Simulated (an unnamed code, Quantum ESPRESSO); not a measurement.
**Mode couplings of MnRh (Pm-3m) in a second program**

Aim: mode couplings and λ of MnRh (Pm-3m) by double-delta sums in Quantum ESPRESSO. The first relaxation steps of the session are not shown, so no cell shown is the starting entry, unless a step says so.

Method: DFT PBEsol, scalar-relativistic, plane waves, PAW, in the first sound run; inputs show where later runs differ, in the unnamed code and Quantum ESPRESSO 7.5.

## 1. The cell after earlier relaxation steps

The structure is cubic, space group Pm-3m (No. 221). Conventional cell: a = 2.987 Å, b = 2.987 Å, c = 2.987 Å, α = 90.00°, β = 90.00°, γ = 90.00°. Nearest to Mn lie 8 Rh at 2.59 Å. Nearest to Rh lie 8 Mn at 2.59 Å. Farther neighbours are not listed.

## 2. Relaxation

Lattice constant and positions set the bands and the force constants, so the cell is relaxed first. Earlier relaxation steps are not shown.

input.yaml reads:

```yaml
crystal:
  lattice:
    - [2.987123891, 0.0, 0.0]
    - [0.0, 2.987123891, 0.0]
    - [0.0, 0.0, 2.987123891]
  atoms:
    - { symbol: Mn, position: [0.0, 0.0, 0.0], spin: 3.67 }
    - { symbol: Rh, position: [0.5, 0.5, 0.5], spin: 0.71 }
kpoints:
  mp_grid: { grid: [10, 10, 10] }
hamiltonian:
  xc: pbesol
scf:
  occupations: { method: gaussian, width: 0.1 }
output:
  forces: true
  stress: true
  eigenvalues: true
  populations: true
magnetization:
  spin_polarized: true
relax:
  adjacent_minimum: "off"
  f_tol: 0.005
  max_steps: 80
  cell: { stress_tol: 0.05 }
```

The run is started by

```sh
> dft run input.yaml --threads 4 --pin off --max-ram 8192MiB --backend cpu --events-out ev --progress --plain --runs-dir out
```

Numbers of over 12 decimals in the logs are rounded to 6 here.

The program printed:

```text
[the first part of the log is left out]
  E_ewald      = -4499.692795
  E_core_change = 0.445850  (= ΣΔE_core)
  E_smearing   = -0.006067  (= −TS)
  E_closure    = -0.000000  (closes the sum)
  Σ components = -10207.657245   (vs F -10207.657245, Δ=0.00e0)
--- Forces (eV/Å), atoms counted from 1 ---
  atom   1  Mn    -0.00000000    -0.00000000    -0.00000000
  atom   2  Rh     0.00000000     0.00000000     0.00000000
  max |Σ_I F_I| component: 1.81e-29 eV/Å
--- Stress (GPa, compression-positive) ---
       -0.024540       0.000000      -0.000000
        0.000000      -0.024540       0.000000
       -0.000000       0.000000      -0.024540
  P = ⅓ Tr σ = -0.0245 GPa (-0.245 kbar)
--- Band table (eV; the first three rows and the last of 112) ---
  k-point 0 ↑: bands = ["-61.0597", "-59.0549", "-29.9034", "-29.9034", "-29.9034", "-26.9140", "-26.9140", "-26.9140", "11.2562", "13.8685", "13.8685", "16.7389", "16.7389", "16.7389", "18.4408", "18.4408", "19.8928", "19.8928", "19.8928", "28.2932", "28.2932", "28.2932", "35.8176"]
  k-point 1 ↑: bands = ["-61.0589", "-59.0543", "-29.9078", "-29.9018", "-29.9018", "-26.9285", "-26.9144", "-26.9144", "11.4589", "13.9634", "13.9943", "16.7358", "16.7358", "16.8070", "18.3167", "18.4891", "19.6411", "19.6411", "19.8075", "27.3306", "28.7663", "28.7663", "35.5793"]
  k-point 2 ↑: bands = ["-61.0569", "-59.0530", "-29.9194", "-29.8978", "-29.8978", "-26.9662", "-26.9155", "-26.9155", "12.0391", "14.2415", "14.3307", "16.7421", "16.7421", "17.0064", "17.9611", "18.6262", "19.0423", "19.0423", "19.5633", "25.3367", "30.0200", "30.0200", "35.0352"]
  k-point 55 ↓: bands = ["-58.5389", "-57.3548", "-26.5390", "-26.5390", "-26.5390", "-26.3309", "-26.3309", "-26.3309", "15.5622", "15.5622", "15.5622", "18.5359", "18.5359", "18.5359", "19.9462", "19.9462", "22.1632", "22.1632", "28.9976", "28.9976", "28.9976", "29.0630", "29.9861"]
--- Relaxed structure (2 steps of the walk, 2 accepted, 1 SCFs on fresh bases) ---
  F+E_penalty+E_count = -10207.65724501 eV   max|allowed force component| = 9.894e-30 eV/Å   (the final SCF, on the basis selected at the relaxed cell)
  cell:  # Å, volume = 26.6747 Å³
    - [2.987904, 0, 0]
    - [0, 2.987904, 0]
    - [0.0, 0, 2.987904]
  atoms:
    - { symbol: Mn, position: [0, 0, 0] }
    - { symbol: Rh, position: [0.5, 0.5, 0.5] }
--- Löwdin populations: 2 sites ---
  site symbol       q [e]    m [muB]
     0     Mn     14.5030     3.5292
     1     Rh     17.2041     0.5689
  spilling = 0.009152 (of n_electrons = 32.000000)
```

It took 3.7 s on 4 threads of Arm Neoverse V2, shared host; peak memory 0.36 GiB.

Little changed from the start: no atom moved by 0.005 Å and no cell edge by 0.1 %.

Numbers from this step:

```
magnetization          : 4.072 μB
absolute magnetization : 4.113 μB
site moments           : 3.355, 0.5930 μB
pressure               : -0.02454 GPa
volume per atom        : 13.34 Å³
metallic on mesh       : yes
gap on the k-mesh      : 0 eV
```

The largest force is now zero by symmetry and the largest stress component 0.025 GPa.

## 3. Ground state with pw.x

ph.x needs a tightly converged ground state on the same k mesh; the cell is that of the step before.

This step: DFT PBEsol, scalar-relativistic, plane waves, GBRV ultrasoft pseudopotentials (Quantum ESPRESSO 7.5).

pw.in reads:

```
&CONTROL
  calculation = 'scf'
  prefix      = 'x'
  outdir      = './tmp'
  pseudo_dir  = './pseudo'
  tprnfor     = .true.
  tstress     = .true.
/
&SYSTEM
  ibrav                     = 1
  celldm(1)                 = 5.64631953
  nat                       = 2
  ntyp                      = 2
  ecutwfc                   = 52.0
  ecutrho                   = 416.0
  occupations               = 'smearing'
  smearing                  = 'mp'
  degauss                   = 0.01469973
  nbnd                      = 25
  nspin                     = 2
  starting_magnetization(1) = 0.246
  starting_magnetization(2) = 0.043
/
&ELECTRONS
  conv_thr    = 1.0d-11
  mixing_beta = 0.5
/
ATOMIC_SPECIES
 Mn     54.9380  Mn.upf
 Rh    102.9055  Rh.upf
ATOMIC_POSITIONS crystal
 Mn     0.000000000   0.000000000   0.000000000
 Rh     0.500000000   0.500000000   0.500000000
K_POINTS automatic
 8 8 8 0 0 0
```

The run is started by

```sh
> OMP_NUM_THREADS=1 mpirun -n 4 pw.x -nk 4 -in pw.in > pw.x.log
```

The program printed:

```text
Program PWSCF v.7.5

     This program is part of the open-source Quantum ESPRESSO suite
     for quantum simulation of materials; please cite
         "P. Giannozzi et al., J. Phys.:Condens. Matter 21 395502 (2009);
         "P. Giannozzi et al., J. Phys.:Condens. Matter 29 465901 (2017);
         "P. Giannozzi et al., J. Chem. Phys. 152 154105 (2020);
     in publications or presentations arising from this work. More details at

     G-vector sticks info
     --------------------
     sticks:   dense  smooth     PW     G-vecs:    dense   smooth      PW
     Sum        1049     517    177                25677     9045    1647

     Using Slab Decomposition

     bravais-lattice index     =            1
     lattice parameter (alat)  =       5.6463  a.u.
     unit-cell volume          =     180.0099 (a.u.)^3
     number of atoms/cell      =            2
     number of atomic types    =            2
     number of electrons       =        30.00
     number of Kohn-Sham states=           25
     kinetic-energy cutoff     =      52.0000  Ry
     charge density cutoff     =     416.0000  Ry
     scf convergence threshold =      1.0E-11
     mixing beta               =       0.5000
     number of iterations used =            8  plain     mixing
     Exchange-correlation= SLA  PW   PSX  PSC
                           (   1   4  10   8   0   0   0)

     celldm(1)=   5.646320  celldm(2)=   0.000000  celldm(3)=   0.000000
     celldm(4)=   0.000000  celldm(5)=   0.000000  celldm(6)=   0.000000

     crystal axes: (cart. coord. in units of alat)
               a(1) = (   1.000000   0.000000   0.000000 )
               a(2) = (   0.000000   1.000000   0.000000 )
               a(3) = (   0.000000   0.000000   1.000000 )

     reciprocal axes: (cart. coord. in units 2 pi/alat)
               b(1) = (  1.000000  0.000000  0.000000 )
               b(2) = (  0.000000  1.000000  0.000000 )
               b(3) = (  0.000000  0.000000  1.000000 )

     PseudoPot. # 1 for Mn read from file:
     ./pseudo/Mn.upf
     Pseudo is Ultrasoft + core correction, Zval = 15.0
     Using radial grid of  859 points,  6 beta functions with:
                l(1) =   0
                l(2) =   0
                l(3) =   1
                l(4) =   1
                l(5) =   2
                l(6) =   2
     Q(r) pseudized with  8 coefficients,  rinner =    0.950   0.950   0.950
                                                       0.950   0.950

     PseudoPot. # 2 for Rh read from file:
     ./pseudo/Rh.upf
     Pseudo is Ultrasoft + core correction, Zval = 15.0
     Using radial grid of  969 points,  7 beta functions with:
                l(1) =   0
                l(2) =   0
                l(3) =   1
                l(4) =   1
                l(5) =   2
                l(6) =   2
                l(7) =   2
     Q(r) pseudized with  8 coefficients,  rinner =    1.200   1.200   1.200
                                                       1.200   1.200

     atomic species   valence    mass     pseudopotential
     Mn               15.00    54.93800     Mn( 1.00)
     Rh               15.00   102.90550     Rh( 1.00)

     Starting magnetic structure
     atomic species   magnetization
     Mn              0.246
     Rh              0.043

     48 Sym. Ops., with inversion, found

   Cartesian axes

     site n.     atom                  positions (alat units)
         1        Mn     tau(   1) = (   0.0000000   0.0000000   0.0000000  )
         2        Rh     tau(   2) = (   0.5000000   0.5000000   0.5000000  )

     number of k points=    35  Methfessel-Paxton smearing, width (Ry)=  0.0147
                       cart. coord. in units 2pi/alat
        k(    1) = (   0.0000000   0.0000000   0.0000000), wk =   0.0019531
        k(    2) = (   0.0000000   0.0000000   0.1250000), wk =   0.0117188
        k(    3) = (   0.0000000   0.0000000   0.2500000), wk =   0.0117188
        k(    4) = (   0.0000000   0.0000000   0.3750000), wk =   0.0117188
        k(    5) = (   0.0000000   0.0000000  -0.5000000), wk =   0.0058594
        k(    6) = (   0.0000000   0.1250000   0.1250000), wk =   0.0234375
        k(    7) = (   0.0000000   0.1250000   0.2500000), wk =   0.0468750
        k(    8) = (   0.0000000   0.1250000   0.3750000), wk =   0.0468750
        k(    9) = (   0.0000000   0.1250000  -0.5000000), wk =   0.0234375
        k(   10) = (   0.0000000   0.2500000   0.2500000), wk =   0.0234375
        k(   11) = (   0.0000000   0.2500000   0.3750000), wk =   0.0468750
        k(   12) = (   0.0000000   0.2500000  -0.5000000), wk =   0.0234375
        k(   13) = (   0.0000000   0.3750000   0.3750000), wk =   0.0234375
        k(   14) = (   0.0000000   0.3750000  -0.5000000), wk =   0.0234375
        k(   15) = (   0.0000000  -0.5000000  -0.5000000), wk =   0.0058594
        k(   16) = (   0.1250000   0.1250000   0.1250000), wk =   0.0156250
[...]
k(   28) = (   0.2500000   0.2500000  -0.5000000), wk =   0.0234375
        k(   29) = (   0.2500000   0.3750000   0.3750000), wk =   0.0468750
        k(   30) = (   0.2500000   0.3750000  -0.5000000), wk =   0.0468750
        k(   31) = (   0.2500000  -0.5000000  -0.5000000), wk =   0.0117188
        k(   32) = (   0.3750000   0.3750000   0.3750000), wk =   0.0156250
        k(   33) = (   0.3750000   0.3750000  -0.5000000), wk =   0.0234375
        k(   34) = (   0.3750000  -0.5000000  -0.5000000), wk =   0.0117188
        k(   35) = (  -0.5000000  -0.5000000  -0.5000000), wk =   0.0019531

     Dense  grid:    25677 G-vectors     FFT dimensions: (  40,  40,  40)

     Smooth grid:     9045 G-vectors     FFT dimensions: (  25,  25,  25)

     Check: negative core charge=   -0.000022
     Generating pointlists ...
     new r_m :   0.3572 (alat units)  2.0171 (a.u.) for type    1
     new r_m :   0.3572 (alat units)  2.0171 (a.u.) for type    2

     Initial potential from superposition of free atoms

     starting charge      28.9998, renormalised to      30.0000

     negative rho (up, down):  2.756E-02 2.538E-02
     Starting wfcs are   25 randomized atomic wfcs

     Self-consistent Calculation

     iteration #  1     ecut=    52.00 Ry     beta= 0.50
     Davidson diagonalization with overlap
     ethr =  1.00E-02,  avg # of iterations =  3.6

     negative rho (up, down):  2.706E-02 2.734E-02

     total energy              =    -381.54524648 Ry
     estimated scf accuracy    <       1.85806379 Ry

     total magnetization       =     3.51 Bohr mag/cell
[...]
13.4430  13.4886  16.1523  16.1523  16.2617  17.6765  17.9434  18.9285
    18.9285  19.1756  26.3366  28.4968  28.4968  34.9476  35.7195  38.9344
    39.0302

          k = 0.0000 0.0000 0.2500 (  1141 PWs)   bands (ev):

   -61.7109 -30.5759 -30.5447 -30.5447 -27.5899 -27.5168 -27.5168  11.8580
    13.8702  13.9665  16.1787  16.1787  16.5669  17.1403  18.1138  18.1138
    18.1510  18.8081  23.7029  30.3247  30.3247  34.3156  35.7195  38.6680
    39.5110

          k = 0.0000 0.0000 0.3750 (  1157 PWs)   bands (ev):

   -61.7094 -30.5922 -30.5391 -30.5391 -27.6426 -27.5182 -27.5182  13.0353
    14.4041  14.5180  16.3185  16.3185  16.3811  17.0288  17.3085  17.3085
    18.2841  18.4864  21.2822  32.7347  32.7347  33.7771  35.6348  38.0417
    38.0956

          k = 0.0000 0.0000-0.5000 (  1140 PWs)   bands (ev):

   -61.7088 -30.5989 -30.5368 -30.5368 -27.6643 -27.5188 -27.5188  13.7911
    14.4435  15.0783  15.7740  16.5646  16.5646  16.8118  16.8118  17.4475
    17.8398  18.8752  20.0080  33.5770  34.9884  34.9884  35.8643  35.9185
    35.9185

          k = 0.0000 0.1250 0.1250 (  1137 PWs)   bands (ev):

   -61.7118 -30.5617 -30.5539 -30.5482 -27.5420 -27.5309 -27.5156  11.2846
[...]
39.1436

          k = 0.0000 0.1250 0.2500 (  1140 PWs)   bands (ev):

[...]
38.6937

          k = 0.0000 0.1250 0.3750 (  1147 PWs)   bands (ev):

[...]
38.2249

          k = 0.0000 0.1250-0.5000 (  1142 PWs)   bands (ev):

[...]
37.2974

          k = 0.0000 0.2500 0.2500 (  1141 PWs)   bands (ev):

[...]
39.7153

          k = 0.0000 0.2500 0.3750 (  1140 PWs)   bands (ev):

[...]
38.6083

          k = 0.0000 0.2500-0.5000 (  1134 PWs)   bands (ev):

[...]
36.4573

          k = 0.0000 0.3750 0.3750 (  1133 PWs)   bands (ev):

[...]
38.4740

          k = 0.0000 0.3750-0.5000 (  1138 PWs)   bands (ev):

[...]
37.9831

          k = 0.0000-0.5000-0.5000 (  1132 PWs)   bands (ev):

[...]
39.0191

          k = 0.1250 0.1250 0.1250 (  1135 PWs)   bands (ev):

[...]
38.6259

          k = 0.1250 0.1250 0.2500 (  1142 PWs)   bands (ev):

[...]
k = 0.1250 0.1250 0.3750 (  1148 PWs)   bands (ev):

[...]
k = 0.1250 0.1250-0.5000 (  1140 PWs)   bands (ev):

[...]
k = 0.1250 0.2500 0.2500 (  1148 PWs)   bands (ev):

[...]
k = 0.1250 0.2500 0.3750 (  1143 PWs)   bands (ev):

[...]
k = 0.1250 0.2500-0.5000 (  1136 PWs)   bands (ev):

[...]
k = 0.1250 0.3750 0.3750 (  1136 PWs)   bands (ev):

[...]
k = 0.1250 0.3750-0.5000 (  1138 PWs)   bands (ev):

[...]
k = 0.1250-0.5000-0.5000 (  1128 PWs)   bands (ev):

[...]
k = 0.2500 0.2500-0.5000 (  1140 PWs)   bands (ev):

[...]
k = 0.2500 0.3750-0.5000 (  1142 PWs)   bands (ev):

[...]
k = 0.2500-0.5000-0.5000 (  1128 PWs)   bands (ev):

[...]
k = 0.3750 0.3750-0.5000 (  1118 PWs)   bands (ev):

[...]
k = 0.3750-0.5000-0.5000 (  1120 PWs)   bands (ev):

[...]
k =-0.5000-0.5000-0.5000 (  1088 PWs)   bands (ev):

[...]
------ SPIN DOWN ----------

[...]
k = 0.0000 0.0000-0.5000 (  1140 PWs)   bands (ev):

[...]
k = 0.0000 0.1250-0.5000 (  1142 PWs)   bands (ev):

[...]
k = 0.0000 0.2500-0.5000 (  1134 PWs)   bands (ev):

[...]
k = 0.0000 0.3750-0.5000 (  1138 PWs)   bands (ev):

[...]
k = 0.0000-0.5000-0.5000 (  1132 PWs)   bands (ev):

[...]
k = 0.1250 0.1250 0.3750 (  1148 PWs)   bands (ev):

[...]
k = 0.1250 0.1250-0.5000 (  1140 PWs)   bands (ev):

[...]
k = 0.1250 0.2500 0.2500 (  1148 PWs)   bands (ev):

[...]
k = 0.1250 0.2500 0.3750 (  1143 PWs)   bands (ev):

[...]
k = 0.1250 0.2500-0.5000 (  1136 PWs)   bands (ev):

[...]
k = 0.1250 0.3750 0.3750 (  1136 PWs)   bands (ev):

[...]
k = 0.1250 0.3750-0.5000 (  1138 PWs)   bands (ev):

[...]
k = 0.1250-0.5000-0.5000 (  1128 PWs)   bands (ev):

[...]
k = 0.2500 0.2500 0.2500 (  1138 PWs)   bands (ev):

[...]
k = 0.2500 0.2500 0.3750 (  1136 PWs)   bands (ev):

[...]
k = 0.2500 0.2500-0.5000 (  1140 PWs)   bands (ev):

[...]
38.4414

          k = 0.2500 0.3750 0.3750 (  1133 PWs)   bands (ev):

[...]
37.3947

          k = 0.2500 0.3750-0.5000 (  1142 PWs)   bands (ev):

[...]
35.9022

          k = 0.2500-0.5000-0.5000 (  1128 PWs)   bands (ev):

[...]
34.2664

          k = 0.3750 0.3750 0.3750 (  1124 PWs)   bands (ev):

[...]
35.1940

          k = 0.3750 0.3750-0.5000 (  1118 PWs)   bands (ev):

[...]
15.1325  15.2700  17.2824  17.2897  18.1946  19.5716  19.8143  21.3749
    21.5463  25.7096  25.8025  29.2195  29.2453  29.8521  29.8862  32.7176
    33.4102

          k = 0.3750-0.5000-0.5000 (  1120 PWs)   bands (ev):

   -57.8181 -27.1492 -27.1492 -27.0894 -26.8011 -26.7725 -26.7725  14.7958
    15.1296  15.1296  17.1899  18.1409  18.1409  19.3785  19.6763  21.4774
    21.6138  26.7267  26.7267  27.9692  28.2987  30.5714  31.1364  31.1364
    31.2910

          k =-0.5000-0.5000-0.5000 (  1088 PWs)   bands (ev):

   -57.8173 -27.1090 -27.1090 -27.1090 -26.8111 -26.8111 -26.8111  14.9956
    14.9956  14.9956  17.9958  17.9958  17.9958  19.3897  19.3897  21.6215
    21.6215  28.4810  28.4810  28.4810  28.6154  29.4241  29.4241  29.4241
    29.6805

     the Fermi energy is    19.0168 ev

!    total energy              =    -382.25380320 Ry
     estimated scf accuracy    <          1.2E-12 Ry
     smearing contrib. (-TS)   =      -0.00035935 Ry
     internal energy E=F+TS    =    -382.25344385 Ry

     The total energy is F=E-TS. E is the sum of the following terms:
     one-electron contribution =    -114.66017167 Ry
     hartree contribution      =      78.67586645 Ry
     xc contribution           =     -56.22975216 Ry
     ewald contribution        =    -290.03938647 Ry

     total magnetization       =     4.09 Bohr mag/cell
     absolute magnetization    =     4.14 Bohr mag/cell

     convergence has been achieved in  15 iterations

     negative rho (up, down):  2.560E-02 2.899E-02

     Forces acting on atoms (cartesian axes, Ry/au):

     atom    1 type  1   force =     0.00000000    0.00000000    0.00000000
     atom    2 type  2   force =     0.00000000    0.00000000    0.00000000

     Total force =     0.000000     Total SCF correction =     0.000000

     Computing stress (Cartesian axis) and pressure

     negative rho (up, down):  2.560E-02 2.899E-02
          total   stress  (Ry/bohr**3)                   (kbar)     P=        4.77
   0.00003242   0.00000000   0.00000000            4.77        0.00        0.00
   0.00000000   0.00003242   0.00000000            0.00        4.77        0.00
   0.00000000   0.00000000   0.00003242            0.00        0.00        4.77

     Writing all to output data dir ./tmp/x.save/ :
     XML data file, charge density, pseudopotentials, collected wavefunctions

   JOB DONE.
```

Numbers from this step:

```yaml
pressure: 0.4770 GPa
magnetization: 4.09 μB
```

With these potentials, mesh and smearing the cell is at 0.48 GPa.

[end of part 1 of 4]

[Logs are printed without paths, hosts, clocks, repeated set-up lines and the standing remarks that a program may print on its own settings, such as how far it seeks lower states.]

[Hosts, paths, dates, database ids (printed as entryN), source tags and the programs' standing remarks are cut or masked in the printed files.]
